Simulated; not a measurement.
**A CdBr2/CdCl2 heterostructure: alignment and tunnelling**

Wanted: offsets, T(E) and decay with thickness for CdBr2/CdCl2. The lead is CdBr2 1T layers and the layer set into it CdCl2 1T layers, on a common net of side 3.86 Å (-3.5 % and +0.0 % against typed lattice constants near PBE's). Layer spacings come from each crystal relaxed along the normal on that net, and the joins take the mean spacing. The first steps treat the bulk crystals alone.

Method: PBE+D3(BJ) DFT, plane waves, PAW files, in the first sound run; inputs show where later runs differ.

The structure was built from a prototype and need not be the compound's stable phase.

**1. The starting structure**

It takes space group P-3m1 (No. 164, trigonal). Conventional cell: a = 3.860 Å, b = 3.860 Å, c = 5.850 Å, α = 90.00°, β = 90.00°, γ = 120.00°. Nearest to Cl lie 3 Cd at 2.64 Å. Nearest to Cd lie 6 Cl at 2.64 Å. Farther neighbours and most contacts between anions are not listed.

**2. Relaxing along the normal, strain 0, crystal CdCl2 1T layers**

The crystal is held to the common net and relaxed along the normal.

Input file input.yaml:

```yaml
crystal:
  lattice:
    - [3.86, 0.0, 0.0]
    - [-1.93, 3.3428580586, 0.0]
    - [0.0, 0.0, 5.85]
  atoms:
    - { symbol: Cl, position: [0.3333333333, 0.6666666667, 0.0] }
    - { symbol: Cd, position: [0.0, 0.0, 0.2427350427] }
    - { symbol: Cl, position: [0.6666666667, 0.3333333333, 0.4854700855] }
kpoints:
  mp_grid: { grid: [8, 8, 4] }
scf:
  occupations: { method: fixed }
  max_iter: 120
hamiltonian:
  xc: pbe
  dispersion: d3bj
output: {}
relax:
  f_tol: 0.01
  max_steps: 40
  cell: { fix: [a, b, angles] }
```

Launch:

```bash
> dft run input.yaml --threads 4 --pin off --max-ram 10240MiB --backend cpu --events-out ev --progress --plain --runs-dir out
```

Numbers of over 12 decimals in the logs are rounded to 6 here.

The program printed:

```text
Engine: dft, x86_64-unknown-linux-gnu
Pseudopotentials: kind: paw
Pseudopotential: Cl, paw, valence charge 7, recommended cutoff 420 eV (normal), Cl.paw
Pseudopotential: Cd, paw, valence charge 20, recommended cutoff 420 eV (normal), Cd.paw
Functional definition: PBE
  parameter kappa = 0.804
  parameter beta = 0.066725
  exchange = pbe_x(kappa = kappa, mu = beta*pi^2/3)
  correlation = pbe_c(beta = beta)
Crystal: 3 atoms, lattice volume = 75.485 Å³
Basis set: ecut = 420 eV, 1495 PW (Γ), exchange–correlation on 54×54×80 points (8 copies of the dense FFT grid, shifted against one another)
Bands: 21, of which v1, the nominal top of the filled ones, is band 17 counted from 1 (16 counted from 0)
Symmetry: 12 space group operations
Space group: P-3m1 (ITA 164), of the structure as read, at distance tolerance 4.2e-5 Å
k-points: 35 of 256
Non-local potential: Cl, projectors of the file, l = 0: 2, l = 1: 2, l = 2: 2
Non-local potential: Cd, projectors of the file, l = 0: 3, l = 1: 2, l = 2: 2, l = 3: 1
PAW form: soft (Blöchl's): semilocal exchange-correlation on the pseudo side does not see the compensation charge
PAW one-centre angular grid: Cl, 110 points (default); XC on 64 Gauss nodes
PAW one-centre angular grid: Cd, 590 points (default); XC on 64 Gauss nodes
Initial density: superposition of atomic densities (neutral atoms: chi_scale 0, normalization atom), corrected by the library's trained network
Initial wavefunctions: pseudopotential atomic-orbital guess
Functional: x = pbe(κ = 0.804, μ = 0.219515), c = pbe(β = 0.066725)
SCF iter   1: F=—  HF=-10417.433764 eV  |F-HF|=—  |Δ(HF+E_count)|=         —  Δρ=4.80e-4  dr2=1.88e-4  ethr=1.77e-3  ⟨swp⟩=5.1  Hψ=2881  notcnv=0  defer=70
preconditioner: auto → Resta (q_TF=auto, 2.389 Å⁻¹)  ε∞=3.9  [insulator: Δε(μ)=3.598 eV  Ē_g=12.736 eV  n_scr=22 (ndim 8)  ℏωp=21.8 eV  f_vac=0.142  ε∞_Penn≈3.9]
SCF iter   2: F=—  HF=-10417.434402 eV  |F-HF|=—  |Δ(HF+E_count)|=   6.38e-4  Δρ=2.65e-4  dr2=2.18e-5  ethr=5.53e-7  ⟨swp⟩=2.9  Hψ=1810  notcnv=0  defer=70
SCF iter   3: F=—  HF=-10417.434431 eV  |F-HF|=—  |Δ(HF+E_count)|=   2.85e-5  Δρ=1.19e-4  dr2=5.00e-6  ethr=6.42e-8  ⟨swp⟩=2.5  Hψ=1147  notcnv=0  defer=69
SCF iter   4: F=—  HF=-10417.434443 eV  |F-HF|=—  |Δ(HF+E_count)|=   1.24e-5  Δρ=1.62e-5  dr2=2.11e-7  ethr=1.47e-8  ⟨swp⟩=2.0  Hψ=1218  notcnv=0  defer=70
iter 5 did not close the SCF: its close was put off for the readings that it lacked (scf_convergence_deferred on its scf_iter line)
SCF iter   5: F=-10417.434443 eV  HF=-10417.434443 eV  |F-HF|=4.15e-8  |Δ(HF+E_count)|=   1.80e-7  Δρ=7.55e-6  dr2=4.65e-8  ethr=6.21e-10  ⟨swp⟩=2.2  Hψ=1280  notcnv=0  defer=70
SCF iter   6: F=-10417.434443 eV  HF=-10417.434443 eV  |F-HF|=8.10e-9  |Δ(HF+E_count)|=   4.70e-8  Δρ=1.72e-6  dr2=2.72e-9  ethr=1.37e-10  ⟨swp⟩=2.4  Hψ=2622  notcnv=0
SCF 1 converged in 6 iterations: F = -10417.434443 eV  dr2 = 2.72e-9
  greatest PAW one-centre occupation: 1.000 electrons in one spin orbital (limit 2), on the Cd atom at site 1 (counted from 0), in its partial waves of l = 0
relax step   1: F+E_penalty+E_count = -10417.43444319 eV  Δ(F+E_penalty+E_count) = +0.000e0 eV  max|allowed force component| = 1.349e-1 eV/Å  Δτ_max = 0.0000 Å  P = +0.475 GPa  Ω = 75.485 Å³  fix = [a, b, alpha, beta, gamma]  reactions: a +0.403, b +0.403 GPa  (6 SCF iters, dr2 threshold 1.00e-7 eV, accepted)
Crystal: 3 atoms, lattice volume = 75.155 Å³
Initial density: handed on by an earlier stage of this run
Initial wavefunctions: those handed on with the density
iter 1 solved again at ethr=1.43e-5 eV; its pass at ethr=3.10e-3 eV (dr2=4.87e-3 eV) is discarded
SCF iter   1: F=—  HF=-10417.435918 eV  |F-HF|=—  |Δ(HF+E_count)|=         —  Δρ=2.12e-3  dr2=5.13e-3  ethr=1.43e-5  ⟨swp⟩=2.1  Hψ=3385  notcnv=0  defer=35
automatic band count: iteration 1 solves 20 bands in place of 21: the levels show a gap, and the empty bands left out lie too high to hold charge; the band table lists the bands solved (type scf.n_extra_bands for more)
preconditioner: auto → Resta (q_TF=auto, 2.390 Å⁻¹)  ε∞=4.3  [insulator: Δε(μ)=3.438 eV  Ē_g=12.030 eV  n_scr=22 (ndim 8)  ℏωp=21.8 eV  f_vac=0.123  ε∞_Penn≈4.3]
SCF iter   2: F=—  HF=-10417.434665 eV  |F-HF|=—  |Δ(HF+E_count)|=   1.25e-3  Δρ=9.19e-4  dr2=8.36e-4  ethr=1.43e-5  ⟨swp⟩=2.0  Hψ=968  notcnv=0  defer=35
SCF iter   3: F=—  HF=-10417.434463 eV  |F-HF|=—  |Δ(HF+E_count)|=   2.01e-4  Δρ=2.45e-4  dr2=5.62e-5  ethr=2.46e-6  ⟨swp⟩=2.0  Hψ=958  notcnv=0  defer=35
SCF iter   4: F=—  HF=-10417.434469 eV  |F-HF|=—  |Δ(HF+E_count)|=   5.86e-6  Δρ=1.24e-4  dr2=9.50e-6  ethr=1.65e-7  ⟨swp⟩=2.0  Hψ=1088  notcnv=0
SCF iter   5: F=—  HF=-10417.434469 eV  |F-HF|=—  |Δ(HF+E_count)|=   3.61e-7  Δρ=3.18e-5  dr2=7.17e-7  ethr=2.80e-8  ⟨swp⟩=2.0  Hψ=1053  notcnv=0
SCF iter   6: F=-10417.434470 eV  HF=-10417.434470 eV  |F-HF|=9.58e-9  |Δ(HF+E_count)|=   1.15e-6  Δρ=8.82e-6  dr2=4.38e-8  ethr=8.82e-10  ⟨swp⟩=4.0  Hψ=2399  notcnv=0
SCF 2 converged in 6 iterations: F = -10417.434470 eV  dr2 = 4.38e-8
relax step   2: F+E_penalty+E_count = -10417.43447001 eV  Δ(F+E_penalty+E_count) = -2.682e-5 eV  max|allowed force component| = 1.346e-1 eV/Å  Δτ_max = 0.0472 Å  P = -0.580 GPa  Ω = 75.155 Å³  energy of the carried Pulay correction = +5.500e-5 eV  fix = [a, b, alpha, beta, gamma]  (6 SCF iters, dr2 threshold 3.00e-7 eV, rejected (line search))
Crystal: 3 atoms, lattice volume = 75.346 Å³
iter 1 solved again at ethr=3.79e-6 eV; its pass at ethr=3.10e-3 eV (dr2=1.29e-3 eV) is discarded
SCF iter   1: F=—  HF=-10417.437704 eV  |F-HF|=—  |Δ(HF+E_count)|=         —  Δρ=1.08e-3  dr2=1.31e-3  ethr=3.79e-6  ⟨swp⟩=2.0  Hψ=3328  notcnv=0  defer=35
automatic band count: iteration 1 solves 20 bands in place of 21: the levels show a gap, and the empty bands left out lie too high to hold charge; the band table lists the bands solved (type scf.n_extra_bands for more)
preconditioner: auto → Resta (q_TF=auto, 2.389 Å⁻¹)  ε∞=4.3  [insulator: Δε(μ)=3.543 eV  Ē_g=12.075 eV  n_scr=22 (ndim 8)  ℏωp=21.8 eV  f_vac=0.133  ε∞_Penn≈4.3]
SCF iter   2: F=—  HF=-10417.437387 eV  |F-HF|=—  |Δ(HF+E_count)|=   3.16e-4  Δρ=4.76e-4  dr2=2.25e-4  ethr=3.79e-6  ⟨swp⟩=2.0  Hψ=917  notcnv=0  defer=35
SCF iter   3: F=—  HF=-10417.437332 eV  |F-HF|=—  |Δ(HF+E_count)|=   5.50e-5  Δρ=1.23e-4  dr2=1.51e-5  ethr=6.63e-7  ⟨swp⟩=2.0  Hψ=898  notcnv=0  defer=20
SCF iter   4: F=—  HF=-10417.437288 eV  |F-HF|=—  |Δ(HF+E_count)|=   4.39e-5  Δρ=6.22e-5  dr2=2.42e-6  ethr=4.43e-8  ⟨swp⟩=2.0  Hψ=1085  notcnv=0
SCF iter   5: F=—  HF=-10417.437307 eV  |F-HF|=—  |Δ(HF+E_count)|=   1.87e-5  Δρ=1.63e-5  dr2=1.87e-7  ethr=7.11e-9  ⟨swp⟩=2.2  Hψ=1160  notcnv=0
SCF iter   6: F=—  HF=-10417.437307 eV  |F-HF|=—  |Δ(HF+E_count)|=   3.00e-7  Δρ=4.09e-6  dr2=9.54e-9  ethr=5.50e-10  ⟨swp⟩=2.0  Hψ=1051  notcnv=0
SCF iter   7: F=—  HF=-10417.437307 eV  |F-HF|=—  |Δ(HF+E_count)|=   9.31e-9  Δρ=5.17e-7  dr2=2.59e-10  ethr=2.81e-11  ⟨swp⟩=2.1  Hψ=1182  notcnv=0
SCF iter   8: F=-10417.437307 eV  HF=-10417.437307 eV  |F-HF|=4.00e-11  |Δ(HF+E_count)|=  8.24e-10  Δρ=1.29e-7  dr2=1.91e-11  ethr=1.00e-12  ⟨swp⟩=6.0  Hψ=3288  notcnv=0
SCF 3 converged in 8 iterations: F = -10417.437307 eV  dr2 = 1.91e-11
relax step   3: F+E_penalty+E_count = -10417.43730750 eV  Δ(F+E_penalty+E_count) = -2.864e-3 eV  max|allowed force component| = 1.021e-3 eV/Å  Δτ_max = 0.0229 Å  P = -0.063 GPa  Ω = 75.346 Å³  energy of the carried Pulay correction = +2.306e-5 eV  fix = [a, b, alpha, beta, gamma]  reactions: a -0.092, b -0.092 GPa  (8 SCF iters, accepted)
Initial wavefunctions: pseudopotential atomic-orbital guess (no wavefunctions were taken with the density)
iter 1 solved again at ethr=2.11e-7 eV; its pass at ethr=3.10e-3 eV (dr2=7.18e-5 eV) is discarded
SCF iter   1: F=—  HF=-10417.437284 eV  |F-HF|=—  |Δ(HF+E_count)|=         —  Δρ=3.86e-6  dr2=2.08e-9  ethr=2.11e-7  ⟨swp⟩=3.0  Hψ=4783  notcnv=0  defer=70
eigensolver tolerance schedule: the retry pair's looser diagonalisation over-reported the residual by 34558.00 of it (diagonalisation noise at an unbounded share of the residual, at the tolerance the schedule requests for it); recorded, not acted on — ethr = c·dr2/N_el stays at c = 1.0e-1
preconditioner: auto → Resta (q_TF=auto, 2.389 Å⁻¹)  ε∞=4.0  [insulator: Δε(μ)=3.538 eV  Ē_g=12.686 eV  n_scr=22 (ndim 8)  ℏωp=21.8 eV  f_vac=0.133  ε∞_Penn≈4.0]
SCF iter   2: F=—  HF=-10417.437285 eV  |F-HF|=—  |Δ(HF+E_count)|=   9.05e-7  Δρ=1.79e-6  dr2=5.12e-10  ethr=6.11e-12  ⟨swp⟩=3.0  Hψ=1785  notcnv=0  defer=59
SCF iter   3: F=—  HF=-10417.437285 eV  |F-HF|=—  |Δ(HF+E_count)|=  5.09e-10  Δρ=6.07e-7  dr2=5.52e-11  ethr=1.51e-12  ⟨swp⟩=2.9  Hψ=1208  notcnv=0  defer=59
SCF iter   4: F=-10417.437285 eV  HF=-10417.437285 eV  |F-HF|=7.28e-12  |Δ(HF+E_count)|=  7.64e-11  Δρ=5.60e-8  dr2=1.52e-12  ethr=1.00e-12  ⟨swp⟩=5.0  Hψ=3076  notcnv=0
SCF 4 converged in 4 iterations: F = -10417.437285 eV  dr2 = 1.52e-12
relax step   4: F+E_penalty+E_count = -10417.43728503 eV  Δ(F+E_penalty+E_count) = +2.246e-5 eV  max|allowed force component| = 1.023e-3 eV/Å  Δτ_max = 0.0000 Å  P = -0.063 GPa  Ω = 75.346 Å³  fix = [a, b, alpha, beta, gamma]  reactions: a -0.093, b -0.093 GPa  stress off target by 4.83e-3 GPa on what of the cell is left free  SCF on the basis re-selected at this cell (its energy is not comparable with the rows above)  (4 SCF iters)
basis re-selected at this cell: Δ(F+E_penalty+E_count) = +2.246e-5 eV, ΔP = -0.000 GPa vs the last step (what re-selecting the basis moved, of the pressure what is left beyond the Pulay correction that the steps carried, after the strain that the cell walked since its last selection, with what the two solves' SCF thresholds leave and, on support functions, any second-order correction that the steps lacked; it is no m [...]
SCF converged after 4 iterations
Free energy (F): -10417.437285 eV
Harris-Foulkes:  -10417.437285 eV  (|F-HF|=7.28e-12)
Internal energy: -10417.437285 eV  (E = F + TS)
E sigma→0 (E₀):  -10417.437285 eV
Fermi energy:    3.718729 eV
--- Per-component energies (eV) ---
  E_band       = -570.547350
  E_kinetic    = 826.531400
  E_local      = -5015.058921  (includes V_loc(G=0)·N_el)
  E_nonlocal   = 92.515706
  E_hartree    = 2263.307569
  E_xc         = -390.031513
  E_vxc        = -464.392128  (∫ρ·V_xc dr)
  E_paw        = -5403.656792  (= ΣΔE_a)
  E_vpaw       = -536.758720  (= ΣTr[D̂ρ^β])
  E_aug_tail   = 0.000193  (compensation charges beyond the density's cutoff)
  E_ewald      = -2790.333285
  E_disp       = -0.711643  (pairwise vdW)
  E_smearing   = -0.000000  (= −TS)
  E_closure    = 0.000000  (closes the sum)
  Σ components = -10417.437285   (vs F -10417.437285, Δ=0.00e0)
--- Forces (eV/Å), atoms counted from 1 ---
  atom   1  Cl     0.00000000    -0.00000000    -0.00102316
  atom   2  Cd     0.00000000     0.00000000     0.00000000
  atom   3  Cl    -0.00000000     0.00000000     0.00102316
  max |Σ_I F_I| component: 0.00e0 eV/Å
--- Stress (GPa, compression-positive) ---
       -0.092562       0.000000       0.000000
       -0.000000      -0.092562       0.000000
        0.000000       0.000000      -0.004834
  P = ⅓ Tr σ = -0.0633 GPa (-0.633 kbar)
--- Relaxed structure (3 steps of the walk, 2 accepted, 1 SCFs on fresh bases) ---
  F+E_penalty+E_count = -10417.43728503 eV   max|allowed force component| = 1.023e-3 eV/Å   (the final SCF, on the basis selected at the relaxed cell)
  cell:  # Å, volume = 75.3463 Å³
    - [3.860000, 0, 0]
    - [-1.930000, 3.342858, 0]
    - [0, 0, 5.839246]
  atoms:
    - { symbol: Cl, position: [0.333333, 0.666667, -0.0039184] }
    - { symbol: Cd, position: [0, 0.0, 0.242735] }
    - { symbol: Cl, position: [0.666667, 0.333333, 0.489388] }
```

Run time: 1.8 s. Hardware: 4 threads of AMD EPYC 9R14 (Zen 4), shared host; peak memory 0.46 GiB.

Relaxation path:

| step | energy less that of the first step (eV) | largest force component (eV/Å) | pressure (GPa) | volume (Å³) |
| --- | --- | --- | --- | --- |
| 1 | 0.0000 | 0.1349 | 0.47 | 75.49 |
| 2 | 0.0000 | 0.1346 | -0.58 | 75.15 |
| 3 | -0.0029 | 0.0010 | -0.06 | 75.35 |
| 4* | -0.0028 | 0.0010 | -0.06 | 75.35 |

Relaxation steps marked * repeat the geometry before them on a plane-wave basis chosen anew for their cell, so energy and pressure can jump there. Relaxation step 2 was tried and not accepted.

The run keeps the 12 symmetry operations that it works with, so distortions that break them were not tested.

| conventional cell, symmetrised | before | after | change |
| --- | --- | --- | --- |
| a (Å) | 3.860 | 3.860 | -0.0 % |
| b (Å) | 3.860 | 3.860 | -0.0 % |
| c (Å) | 5.850 | 5.839 | -0.2 % |
| volume (Å³/atom) | 25.16 | 25.12 | -0.2 % |

The atoms that moved most (Å, as changes of fractional coordinates times the final cell):

| atom | dx | dy | dz | length |
| --- | --- | --- | --- | --- |
| Cl1 | 0.000 | 0.000 | -0.023 | 0.023 |
| Cl3 | 0.000 | 0.000 | 0.023 | 0.023 |

Final coordinates:

```xyz
3
Lattice="3.8600 0.0000 0.0000 -1.9300 3.3429 0.0000 0.0000 0.0000 5.8392" Properties=species:S:1:pos:R:3 pbc="T T T"
Cl    0.0000    2.2286   -0.0229
Cd    0.0000    0.0000    1.4174
Cl    1.9300    1.1143    2.8577
```

Numbers from this step:

```yaml
free_energy: -10417.4373 eV
fermi_energy: 3.719 eV
pressure: -0.06332 GPa
```

The relaxation ends with a largest force component of 0.0010 eV/Å.

**3. Band edges, strain 0, crystal CdCl2 1T layers**

This step: PBE DFT, plane waves, PAW files.

The band edges of this cell are searched, off the mesh as well.

Input file input.yaml:

```yaml
crystal:
  lattice:
    - [3.86, 0.0, 0.0]
    - [-1.93, 3.3428580586, 0.0]
    - [0.0, 0.0, 5.8392463562]
  atoms:
    - { symbol: Cl, position: [0.3333333333, 0.6666666667, -0.0039184021] }
    - { symbol: Cd, position: [0.0, 0.0, 0.2427350427] }
    - { symbol: Cl, position: [0.6666666667, 0.3333333333, 0.4893884875] }
kpoints:
  mp_grid: { grid: [8, 8, 4] }
  band_path: { path: [VBM, CBM], npoints: 24 }
scf:
  occupations: { method: fixed }
  max_iter: 120
hamiltonian:
  xc: pbe
output:
  eigenvalues: true
checkpoint:
  write: CdCl2.run
  compress: false
  write_wavefunctions: false
```

The program printed:

```text
[...]
Crystal: 3 atoms, lattice volume = 75.346 Å³
Basis set: ecut = 420 eV, 1495 PW (Γ)
Bands: 21, of which v1, the nominal top of the filled ones, is band 17 counted from 1 (16 counted from 0)
Symmetry: 12 space group operations
[...]
k-points: 35 of 256
[...]
SCF iter   1: F=—  HF=-10416.724961 eV  |F-HF|=—  |Δ(HF+E_count)|=         —  Δρ=4.59e-4  dr2=1.42e-4  ethr=1.77e-3  ⟨swp⟩=5.1  Hψ=2880  notcnv=0  defer=69
[...]
SCF iter   6: F=-10416.725659 eV  HF=-10416.725659 eV  |F-HF|=8.02e-9  |Δ(HF+E_count)|=   3.35e-8  Δρ=1.49e-6  dr2=2.02e-9  ethr=1.26e-10  ⟨swp⟩=4.3  Hψ=3194  notcnv=0
SCF 1 converged in 6 iterations: F = -10416.725659 eV  dr2 = 2.02e-9
[...]
NSCF: frozen V_eff on 34 k-points
[...]
SCF converged after 6 iterations
Free energy (F): -10416.725659 eV
[...]
Internal energy: -10416.725659 eV  (E = F + TS)
E sigma→0 (E₀):  -10416.725659 eV
Fermi energy:    3.718718 eV
[...]
--- Band table (eV; the first three rows and the last of 35) ---
  k-point 0: bands = [... 13 lower, 3.1534, 3.5841, 3.5841, 3.6147, 7.2562, 10.0380, 13.0448, 13.0448]
  k-point 1: bands = [... 13 lower, 3.0955, 3.1008, 3.6524, 3.6524, 7.7746, 10.0266, 12.9397, 12.9397]
  k-point 2: bands = [... 13 lower, 3.0491, 3.0491, 3.7093, 3.7093, 8.3131, 9.9417, 12.8444, 12.8444]
  k-point 34: bands = [... 13 lower, 1.5973, 2.0132, 3.6483, 3.7035, 9.1080, 11.6479, 12.1934, 13.0743]
```

The job ended after 2.5 s (4 threads; peak memory 0.42 GiB).

Numbers from this step:

```
free energy         : -10416.7257 eV
gap on the k-mesh   : 3.538 eV
gap on path         : 3.536 eV, by band count; negative where bands overlap
edge places on path : 0, 0.4997 1/A along the path
```

The electronic bands at the labelled points (eV, zero at the Fermi level (highest filled level under fixed occupations); v1 is the highest filled band, c1 the lowest empty one):

| point | v4 | v3 | v2 | v1 | c1 | c2 |
| --- | --- | --- | --- | --- | --- | --- |
| VBM | -1.17 | -1.12 | -0.01 | 0.00 | 5.00 | 7.14 |
| halfway | -0.77 | -0.52 | -0.06 | -0.03 | 4.10 | 6.83 |
| CBM | -0.57 | -0.13 | -0.13 | -0.10 | 3.54 | 6.32 |

The searched edges give 3.54 eV, as on the mesh.

(Part 1 of 4 ends here.)

[Logs are printed without paths, hosts, clocks, repeated set-up lines and the standing remarks that a program may print on its own settings, such as how far it seeks lower states.]

[Hosts, paths, dates, database ids (printed as entryN), source tags and the programs' standing remarks are cut or masked in the printed files.]
